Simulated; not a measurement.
# Na (Im-3m): ballistic conductance, part 3 of 3

Is Na (Im-3m) a good ballistic conductor?

unnamed code; plane-wave DFT, PBE, PAW files; ballistic transport by layer matching (Landauer), zero bias.

So far. Step 5 (Current along the normal of (111)): The ballistic conductance of the lead is 5.2e14 S/m², 1.8 % over the 5.1e14 S/m² of the last finished run, within the error estimates, leads' steps apart, of 6.2 and 4.1 %.

## 9. Transmission mesh of span 130 Å: output.transmission.kmesh = [38, 38]

This rung of the mesh ladder takes 38×38 points.

input.yaml reads:

```yaml
crystal:
  lattice:
    - [3.7157685975, 0.0, 0.0]
    - [-1.2385895325, 3.5032602301, 0.0]
    - [0.0, 0.0, 6.0678247107]
  atoms:
    - { symbol: Na, position: [0.0, 0.0, 0.0] }
    - { symbol: Na, position: [0.5, 0.5, 0.5] }
hamiltonian:
  xc: pbe
scf:
  occupations: { method: fermi_dirac, width: 0.1 }
kpoints:
  mp_grid: { grid: [11, 11, 7] }
output:
  transmission:
    leads: [[0, 0]]
    kmesh: [38, 38]
    e_range: [-0.27, 0.27]
    de: 0.036
```

Command:

```bash
dft run input.yaml --threads 4 --pin off --max-ram 14336MiB --backend cpu --events-out ev --progress --plain --runs-dir out
```

Numbers of over 12 decimals in the logs are rounded to 6 here.

The program printed:

```text
[...]
Crystal: 2 atoms, lattice volume = 78.987 Å³
Basis set: ecut = 420 eV, 1525 PW (Γ)
Bands: 13, of which v1, the nominal top of the filled ones, is band 9 counted from 1 (8 counted from 0)
Symmetry: 16 space group operations
[...]
k-points: 144 of 847
[...]
SCF iter   1: F=—  HF=-2972.841772 eV  |F-HF|=—  |Δ(HF+E_count)|=         —  Δρ=5.40e-4  dr2=1.03e-4  ethr=1.77e-3  ⟨swp⟩=4.2  Hψ=9394  notcnv=0
[...]
SCF iter   6: F=-2972.841217 eV  HF=-2972.841217 eV  |F-HF|=1.39e-8  |Δ(HF+E_count)|=   4.83e-8  Δρ=5.06e-6  dr2=9.07e-9  ethr=3.70e-10  ⟨swp⟩=1.0  Hψ=5189  notcnv=0
SCF 1 converged in 6 iterations: F = -2972.841217 eV  dr2 = 9.07e-9
[...]
transmission: 312 of 3048 steps passed
transmission: 616 of 3048 steps passed
[...]
transmission: 3048 of 3048 steps passed
SCF converged after 6 iterations
Free energy (F): -2972.841217 eV
[...]
Internal energy: -2972.809638 eV  (E = F + TS)
E sigma→0 (E₀):  -2972.825427 eV
Entropy (-TS):   -0.031579 eV (-15.789 meV/atom)
Fermi energy:    1.487714 eV
[...]
--- Band table (eV; the first three rows and the last of 144) ---
  k-point 0: bands = [... 5 lower, -23.4746, -23.4745, -23.4744, -1.6666, 2.2183, 2.6278, 9.4270, 10.2079]
  k-point 1: bands = [... 5 lower, -23.4750, -23.4746, -23.4745, -1.5807, 1.3432, 3.6497, 9.5087, 10.2728]
  k-point 2: bands = [... 5 lower, -23.4764, -23.4745, -23.4745, -1.3238, 0.4425, 4.9912, 9.7536, 9.8328]
  k-point 143: bands = [... 5 lower, -23.4883, -23.4871, -23.4825, 2.4222, 2.9766, 3.9196, 4.4587, 6.8480]
--- Transmission ---
  basis      : 117 plane waves across, 8 finite elements along
  points     : 381, standing for a mesh of 38 x 38
[...]
crystal 0  : Na2, at the sites [0, 0], period 6.0678 Å: whole cells are its period
[...]
filled         : 5.2 meV over the level at which it is neutral
    channels       : 8.635734e-1 a spin
[...]
slowest decay  : 0.0502 /Å at (0.4737, 0.2895)
```

The job ended after 2.4 min (4 threads of Arm Neoverse V2, shared host; peak memory 0.42 GiB; 9.3 min of CPU time).

This step gave:

| Item | Value |
| --- | --- |
| free energy | -2972.8412 eV |
| energy at zero smearing | -2972.8254 eV |
| Fermi energy | 1.488 eV |
| cell area | 13.02 Å² |
| ballistic conductance of the lead | 5.11e14 S/m² |
| estimated errors of the lead's conductance | 0, 1.8, 0.2 % (band edges, k-mesh, distance from neutral) |
| lead conductance per cell | 0.8586 G₀ |

Per spin. Table of open channels, zone mean, lead by energy, zero at the Fermi level:

```
energy (eV)  open channels, zone mean, lead
     -0.270                           0.785
     -0.234                           0.789
     -0.198                           0.797
     -0.162                           0.803
     -0.126                           0.816
     -0.090                           0.830
     -0.054                           0.844
     -0.018                           0.852
      0.018                           0.864
      0.054                           0.872
      0.090                           0.877
      0.126                           0.886
      0.162                           0.900
      0.198                           0.911
      0.234                           0.925
      0.270                           0.933
```

Open channels over k1 and k2. At -0.0180 eV from the Fermi level (the log's summary may quote the solved energy on the other side of it).

Ten even steps from '0' (0.00) to '9' (1.46), each cell a mean:
```
001666666666666664633332000000
036666666666666666653000000000
266666666666666666666540000000
666666666666666666666665100000
666666666666666666666666630001
666666666666666666666666664005
666666666666666666666666666205
666666666666666666666666666625
666666666666666666666666666665
666666666666666666666666666665
966666666666666666666666666666
666666666666666666666666666666
646666666666666666666666666666
645666666666666666666666666666
632666666666666666666666666666
630066666666666666666666666666
630026666666666666666666666666
500001566666666666666666666666
200000036666666666666666666666
000000000266666666666666666665
000000001123666666666666666630
000013366666556966666666663100
```
Columns: k1 (b1) from -0.5 to 0.474; rows upwards: k2 (b2) from -0.5 to 0.474.

K parallel (0, 0); listed up to 1.5 Å⁻¹. The Im kz of the slowest decaying states by energy, zero at the Fermi level:

```
energy (eV)  decay 1 (Å⁻¹)  decay 2 (Å⁻¹)
     -0.270           1.45           1.47
     -0.234           1.45           1.47
     -0.198           1.45           1.47
     -0.162           1.45           1.46
     -0.126           1.44           1.46
     -0.090           1.44           1.46
     -0.054           1.44           1.45
     -0.018           1.44           1.45
      0.018           1.44           1.45
      0.054           1.43           1.44
      0.090           1.43           1.44
      0.126           1.43           1.44
      0.162           1.43           1.43
      0.198           1.42           1.43
      0.234           1.42           1.43
      0.270           1.42           1.42
```

## 10. Conductance against the mesh

This step: plane-wave DFT, PBE, PAW files; ballistic transport by layer matching (Landauer), zero bias; conductance against the mesh across the current.

Table of ballistic conductance of the lead by span of the mesh:

```
span of the mesh (Å)  ballistic conductance of the lead (S/m²)
                20.0                                    5.7e14
                40.0                                    5.3e14
                70.0                                    5.1e14
               130.0                                    5.1e14
```

## 11. Outcome

| Quantity | Value |
| --- | --- |
| Sharvin conductance along the normal of (100) | 5.0e14 S/m² |
| Sharvin conductance along the normal of (110) | 5.1e14 S/m² |
| Sharvin conductance along the normal of (111) | 5.2e14 S/m² |
| DOS at the Fermi level per atom | 0.492 states/eV an atom |
| r.m.s. Fermi speed | 1.0e6 m/s |
| resistivity × relaxation time | 1.4e-21 Ω m s |

**Reading.** Na (Im-3m) conducts ballistically at 0.50 to 0.52×10¹⁵ S/m², below copper's free-electron value, G0 k_F²/4π = 1.14×10¹⁵ S/m² for k_F = 1.36 Å⁻¹. The mean over these directions is 0.51×10¹⁵ S/m²; for a spherical Fermi surface 3/(4 G/A) would give ρλ = 15×10⁻¹⁶ Ω m², and narrow wires want a small ρλ. The best direction conducts 2.9 % more than the worst; with an error estimate of up to 6.2 % on each value, that isn't resolved. With the measured resistivity, 4.93 µΩ cm at 300 K (CRC Handbook of Chemistry and Physics, 84th ed., 2003, Electrical Resistivity of Pure Metals), ρτ gives a relaxation time of 29 fs and a mean free path near 30 nm. A ballistic conductance counts channels; it says nothing of how often electrons scatter.

[Logs are printed without paths, hosts, clocks, repeated set-up lines and the standing remarks that a program may print on its own settings, such as how far it seeks lower states.]

[Hosts, paths, dates, database ids (printed as entryN), source tags and the programs' standing remarks are cut or masked in the printed files.]
